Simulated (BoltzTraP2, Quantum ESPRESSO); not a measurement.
# Band extrema and thermoelectric coefficients of CsH (invented, NiAs type)

Wanted: the gap, valleys, effective masses and constant-relaxation-time transport of CsH (invented, NiAs type).

Main program and level: Quantum ESPRESSO 7.5; DFT PBEsol, scalar-relativistic, plane waves, PseudoDojo norm-conserving pseudopotentials.

### Step 1. Starting point

Symmetry: P6_3/mmc, No. 194, hexagonal system. Conventional cell: a = 4.342 Å, b = 4.342 Å, c = 7.077 Å, α = 90.00°, β = 90.00°, γ = 120.00°. Nearest to Cs lie 6 H at 3.07 Å. Nearest to H lie 6 Cs at 3.07 Å. Farther neighbours are not listed.

### Step 2. A first look on a coarse mesh

A cheap first run: it tells metal from semiconductor and sets the mesh and the occupations of what follows.

Contents of probe.in:

```
&control
   calculation = 'scf'
   prefix = 'x'
   outdir = './tmp'
   pseudo_dir = './pseudo'
   tprnfor = .true.
   tstress = .true.
   verbosity = 'high'
/
&system
   ibrav = 0
   nat = 4
   ntyp = 2
   ecutwfc = 72.0
   occupations = 'smearing'
   smearing = 'gaussian'
   degauss = 0.01
/
&electrons
   conv_thr = 1.0d-07
   mixing_beta = 0.7
   electron_maxstep = 100
/
ATOMIC_SPECIES
 Cs    132.9055  Cs.upf
 H       1.0080  H.upf
CELL_PARAMETERS angstrom
     4.341639769    0.000000000    0.000000000
    -2.170819884    3.759970334    0.000000000
     0.000000000    0.000000000    7.076870000
ATOMIC_POSITIONS crystal
 Cs     0.000000000   0.000000000   0.000000000
 Cs     0.000000000   0.000000000   0.500000000
 H      0.333333333   0.666666667   0.250000000
 H      0.666666667   0.333333333   0.750000000
K_POINTS automatic
 6 6 4 0 0 0
```

Run with:

```sh
OMP_NUM_THREADS=1 mpirun -n 4 pw.x -nk 4 -in probe.in > probe.out
```

Log:

```text
Program PWSCF v.7.5

     This program is part of the open-source Quantum ESPRESSO suite
     for quantum simulation of materials; please cite
         "P. Giannozzi et al., J. Phys.:Condens. Matter 21 395502 (2009);
         "P. Giannozzi et al., J. Phys.:Condens. Matter 29 465901 (2017);
         "P. Giannozzi et al., J. Chem. Phys. 152 154105 (2020);
     in publications or presentations arising from this work. More details at

     Message from routine setup:
     using ibrav=0 with symmetry is DISCOURAGED, use correct ibrav instead

     G-vector sticks info
     --------------------
     sticks:   dense  smooth     PW     G-vecs:    dense   smooth      PW
     Sum        1345    1345    379                64297    64297    9801

     Using Slab Decomposition

     bravais-lattice index     =            0
     lattice parameter (alat)  =       8.2045  a.u.
     unit-cell volume          =     779.6075 (a.u.)^3
     number of atoms/cell      =            4
     number of atomic types    =            2
     number of electrons       =        20.00
     number of Kohn-Sham states=           14
     kinetic-energy cutoff     =      72.0000  Ry
     charge density cutoff     =     288.0000  Ry
     scf convergence threshold =      1.0E-07
     mixing beta               =       0.7000
     number of iterations used =            8  plain     mixing
     Exchange-correlation= PBESOL
                           (   1   4  10   8   0   0   0)

     celldm(1)=   8.204510  celldm(2)=   0.000000  celldm(3)=   0.000000
     celldm(4)=   0.000000  celldm(5)=   0.000000  celldm(6)=   0.000000

     crystal axes: (cart. coord. in units of alat)
               a(1) = (   1.000000   0.000000   0.000000 )
               a(2) = (  -0.500000   0.866025   0.000000 )
               a(3) = (   0.000000   0.000000   1.629999 )

     reciprocal axes: (cart. coord. in units 2 pi/alat)
               b(1) = (  1.000000  0.577350 -0.000000 )
               b(2) = (  0.000000  1.154701  0.000000 )
               b(3) = (  0.000000 -0.000000  0.613497 )

     PseudoPot. # 1 for Cs read from file:
     ./pseudo/Cs.upf
     Pseudo is Norm-conserving + core correction, Zval =  9.0
     Using radial grid of 2384 points,  8 beta functions with:
                l(1) =   0
                l(2) =   0
                l(3) =   1
                l(4) =   1
                l(5) =   2
                l(6) =   2
                l(7) =   3
                l(8) =   3

     PseudoPot. # 2 for H  read from file:
     ./pseudo/H.upf
     Pseudo is Norm-conserving, Zval =  1.0
     Using radial grid of 1180 points,  3 beta functions with:
                l(1) =   0
                l(2) =   0
                l(3) =   1

     atomic species   valence    mass     pseudopotential
     Cs                9.00   132.90550     Cs( 1.00)
     H                 1.00     1.00800     H ( 1.00)

     24 Sym. Ops., with inversion, found (12 have fractional translation)

                                    s                        frac. trans.

      isym =  1     identity

 cryst.   s( 1) = (     1          0          0      )
                  (     0          1          0      )
                  (     0          0          1      )

 cart.    s( 1) = (  1.0000000 -0.0000000  0.0000000 )
                  (  0.0000000  1.0000000  0.0000000 )
                  (  0.0000000  0.0000000  1.0000000 )

      isym =  2     180 deg rotation - cart. axis [0,0,1]

 cryst.   s( 2) = (    -1          0          0      )    f =(  0.0000000 )
                  (     0         -1          0      )       (  0.0000000 )
                  (     0          0          1      )       (  0.5000000 )

 cart.    s( 2) = ( -1.0000000  0.0000000  0.0000000 )    f =(  0.0000000 )
                  (  0.0000000 -1.0000000  0.0000000 )       (  0.0000000 )
                  (  0.0000000  0.0000000  1.0000000 )       (  0.8149997 )

      isym =  3     180 deg rotation - cart. axis [0,1,0]

 cryst.   s( 3) = (    -1          0          0      )    f =(  0.0000000 )
                  (     1          1          0      )       (  0.0000000 )
                  (     0          0         -1      )       ( -0.5000000 )

 cart.    s( 3) = ( -1.0000000  0.0000000  0.0000000 )    f =(  0.0000000 )
                  (  0.0000000  1.0000000  0.0000000 )       (  0.0000000 )
                  (  0.0000000  0.0000000 -1.0000000 )       ( -0.8149997 )

      isym =  4     180 deg rotation - cart. axis [1,0,0]

 cryst.   s( 4) = (     1          0          0      )
                  (    -1         -1          0      )
                  (     0          0         -1      )

 cart.    s( 4) = (  1.0000000 -0.0000000  0.0000000 )
                  (  0.0000000 -1.0000000  0.0000000 )
                  (  0.0000000  0.0000000 -1.0000000 )

      isym =  5      60 deg rotation - cryst. axis [0,0,1]

 cryst.   s( 5) = (     1          1          0      )    f =(  0.0000000 )
                  (    -1          0          0      )       (  0.0000000 )
                  (     0          0          1      )       (  0.5000000 )

 cart.    s( 5) = (  0.5000000 -0.8660254  0.0000000 )    f =(  0.0000000 )
                  (  0.8660254  0.5000000  0.0000000 )       (  0.0000000 )
                  (  0.0000000  0.0000000  1.0000000 )       (  0.8149997 )

      isym =  6      60 deg rotation - cryst. axis [0,0,-1]

 cryst.   s( 6) = (     0         -1          0      )    f =(  0.0000000 )
                  (     1          1          0      )       (  0.0000000 )
                  (     0          0          1      )       (  0.5000000 )

 cart.    s( 6) = (  0.5000000  0.8660254  0.0000000 )    f =(  0.0000000 )
                  ( -0.8660254  0.5000000  0.0000000 )       (  0.0000000 )
                  (  0.0000000  0.0000000  1.0000000 )       (  0.8149997 )

      isym =  7     120 deg rotation - cryst. axis [0,0,1]

 cryst.   s( 7) = (     0          1          0      )
                  (    -1         -1          0      )
                  (     0          0          1      )

 cart.    s( 7) = ( -0.5000000 -0.8660254  0.0000000 )
                  (  0.8660254 -0.5000000  0.0000000 )
                  (  0.0000000  0.0000000  1.0000000 )

      isym =  8     120 deg rotation - cryst. axis [0,0,-1]

 cryst.   s( 8) = (    -1         -1          0      )
                  (     1          0          0      )
                  (     0          0          1      )

 cart.    s( 8) = ( -0.5000000  0.8660254  0.0000000 )
                  ( -0.8660254 -0.5000000  0.0000000 )
[...]
occupation numbers
[...]
k = 0.0000-0.5774 0.0000 (  8048 PWs)   bands (ev):

[...]
occupation numbers
[...]
k = 0.0000-0.5774 0.1534 (  8046 PWs)   bands (ev):

[...]
occupation numbers
[...]
k = 0.0000-0.5774-0.3067 (  8056 PWs)   bands (ev):

[...]
occupation numbers
[...]
k = 0.1667 0.2887 0.0000 (  8035 PWs)   bands (ev):

[...]
occupation numbers
[...]
k = 0.1667 0.2887 0.1534 (  8048 PWs)   bands (ev):

[...]
occupation numbers
[...]
k = 0.1667 0.2887-0.3067 (  8060 PWs)   bands (ev):

[...]
occupation numbers
[...]
k = 0.1667 0.4811 0.0000 (  8057 PWs)   bands (ev):

[...]
occupation numbers
[...]
k = 0.1667 0.4811 0.1534 (  8051 PWs)   bands (ev):

[...]
occupation numbers
[...]
k = 0.1667 0.4811-0.3067 (  8044 PWs)   bands (ev):

   -17.2888 -17.2888  -4.5076  -4.5076  -4.2803  -4.2803  -4.0612  -4.0612
[...]
occupation numbers
     1.0000   1.0000   1.0000   1.0000   1.0000   1.0000   1.0000   1.0000
[...]
k = 0.3333 0.5774 0.0000 (  8043 PWs)   bands (ev):

   -17.4295 -17.1176  -5.2633  -4.5707  -4.5707  -4.1116  -4.1116  -3.0066
[...]
occupation numbers
     1.0000   1.0000   1.0000   1.0000   1.0000   1.0000   1.0000   1.0000
     1.0000   1.0000   0.0000   0.0000   0.0000   0.0000

          k = 0.3333 0.5774 0.1534 (  8076 PWs)   bands (ev):

   -17.3863 -17.1660  -4.9866  -4.5103  -4.5103  -4.1838  -4.1838  -3.4119
     3.4297   3.4297   7.3235   7.3236   8.6431   9.5217

     occupation numbers
     1.0000   1.0000   1.0000   1.0000   1.0000   1.0000   1.0000   1.0000
     1.0000   1.0000   0.0000   0.0000   0.0000   0.0000

          k = 0.3333 0.5774-0.3067 (  8046 PWs)   bands (ev):

   -17.2787 -17.2787  -4.3819  -4.3819  -4.3240  -4.3240  -4.2597  -4.2597
     3.4864   3.4864   7.4680   7.4680   9.5504   9.5506

     occupation numbers
     1.0000   1.0000   1.0000   1.0000   1.0000   1.0000   1.0000   1.0000
     1.0000   1.0000   0.0000   0.0000   0.0000   0.0000

     the Fermi energy is     4.8177 ev

!    total energy              =     -95.82189182 Ry
     estimated scf accuracy    <          6.0E-10 Ry
     smearing contrib. (-TS)   =      -0.00000000 Ry
     internal energy E=F+TS    =     -95.82189182 Ry

     The total energy is F=E-TS. E is the sum of the following terms:
     one-electron contribution =     -12.12498642 Ry
     hartree contribution      =      12.37033170 Ry
     xc contribution           =     -28.79430729 Ry
     ewald contribution        =     -67.27292981 Ry

     convergence has been achieved in   8 iterations

     Forces acting on atoms (cartesian axes, Ry/au):

     atom    1 type  1   force =     0.00000000   -0.00000000    0.00000000
     atom    2 type  1   force =    -0.00000000   -0.00000000    0.00000000
     atom    3 type  2   force =     0.00000000    0.00000000    0.00000000
     atom    4 type  2   force =    -0.00000000   -0.00000000    0.00000000
     The non-local contrib.  to forces
     atom    1 type  1   force =     0.00000000    0.00000000    0.00000000
     atom    2 type  1   force =    -0.00000000    0.00000000   -0.00000000
     atom    3 type  2   force =    -0.00000000    0.00000000    0.00000000
     atom    4 type  2   force =     0.00000000   -0.00000000    0.00000000
     The ionic contribution  to forces
     atom    1 type  1   force =    -0.00000000    0.00000000   -0.00000000
     atom    2 type  1   force =     0.00000000   -0.00000000    0.00000000
     atom    3 type  2   force =     0.00000000   -0.00000000    0.00000000
     atom    4 type  2   force =    -0.00000000    0.00000000    0.00000000
     The local contribution  to forces
     atom    1 type  1   force =     0.00000000    0.00000000   -0.00000000
     atom    2 type  1   force =     0.00000000    0.00000000    0.00000000
     atom    3 type  2   force =     0.00000001   -0.00000000    0.00000000
     atom    4 type  2   force =    -0.00000001    0.00000000   -0.00000000
     The core correction contribution to forces
[...]
The Hubbard contrib.    to forces
     atom    1 type  1   force =     0.00000000    0.00000000    0.00000000
     atom    2 type  1   force =     0.00000000    0.00000000    0.00000000
     atom    3 type  2   force =     0.00000000    0.00000000    0.00000000
     atom    4 type  2   force =     0.00000000    0.00000000    0.00000000
     The SCF correction term to forces
     atom    1 type  1   force =    -0.00000000    0.00000000    0.00000000
     atom    2 type  1   force =    -0.00000000    0.00000000    0.00000000
     atom    3 type  2   force =    -0.00000000    0.00000000    0.00000000
     atom    4 type  2   force =     0.00000000   -0.00000000   -0.00000000

     Total force =     0.000000     Total SCF correction =     0.000000

     Computing stress (Cartesian axis) and pressure

          total   stress  (Ry/bohr**3)                   (kbar)     P=       10.12
  -0.00000573   0.00000000  -0.00000000           -0.84        0.00       -0.00
   0.00000000  -0.00000573   0.00000000            0.00       -0.84        0.00
   0.00000000   0.00000000   0.00021787            0.00        0.00       32.05

     kinetic stress (kbar)   2882.88     -0.00      0.00
                               -0.00   2882.88      0.00
                                0.00      0.00   2862.34

     local   stress (kbar)  -1156.24     -0.00      0.00
                               -0.00  -1156.24      0.00
                                0.00      0.00  -3306.84

     nonloc. stress (kbar)   3731.76     -0.00      0.00
                               -0.00   3731.76      0.00
                                0.00      0.00   3736.88

     hartree stress (kbar)    548.76      0.00      0.00
                                0.00    548.76     -0.00
                                0.00     -0.00   1236.65

     exc-cor stress (kbar)   1558.80      0.00     -0.00
                                0.00   1558.80      0.00
                               -0.00      0.00   1561.33

     corecor stress (kbar)  -2832.30     -0.00      0.00
                               -0.00  -2832.30     -0.00
                                0.00     -0.00  -2833.52

     ewald   stress (kbar)  -4734.51     -0.00      0.00
                               -0.00  -4734.51      0.00
                                0.00      0.00  -3224.79

     hubbard stress (kbar)      0.00      0.00      0.00
                                0.00      0.00      0.00
                                0.00      0.00      0.00

     DFT-D   stress (kbar)      0.00      0.00      0.00
[...]
XDM     stress (kbar)      0.00      0.00      0.00
[...]
dft-nl  stress (kbar)      0.00      0.00      0.00
                                0.00      0.00      0.00
                                0.00      0.00      0.00

     TS-vdW  stress (kbar)      0.00      0.00      0.00
                                0.00      0.00      0.00
                                0.00      0.00      0.00

     MDB     stress (kbar)      0.00      0.00      0.00
                                0.00      0.00      0.00
                                0.00      0.00      0.00

     3D-RISM stress (kbar)      0.00      0.00      0.00
                                0.00      0.00      0.00
                                0.00      0.00      0.00

     Writing all to output data dir ./tmp/x.save/ :
     XML data file, charge density, pseudopotentials, collected wavefunctions

   JOB DONE.
```

It took 11 s on 4 MPI ranks of Arm Neoverse V2, shared host; peak memory 0.11 GiB.

Numbers from this step:

```yaml
free_energy: -1303.7233 eV
energy_per_atom: -325.9308 eV
volume_per_atom: 28.88 Å³
pressure: 1.012 GPa
gap_on_the_ground_state_mesh: 1.879 eV
```

The cell starts compressed (1.0 GPa), and the mesh shows a gap of 1.88 eV.

(Part 1 of 6 ends here.)

[Launcher and loader lines and one remark on files are left out of these logs.]

[Logs are printed without paths, hosts, clocks, repeated set-up lines and the standing remarks that a program may print on its own settings, such as how far it seeks lower states.]

[Hosts, paths, dates, database ids (printed as entryN), source tags and the programs' standing remarks are cut or masked in the printed files.]
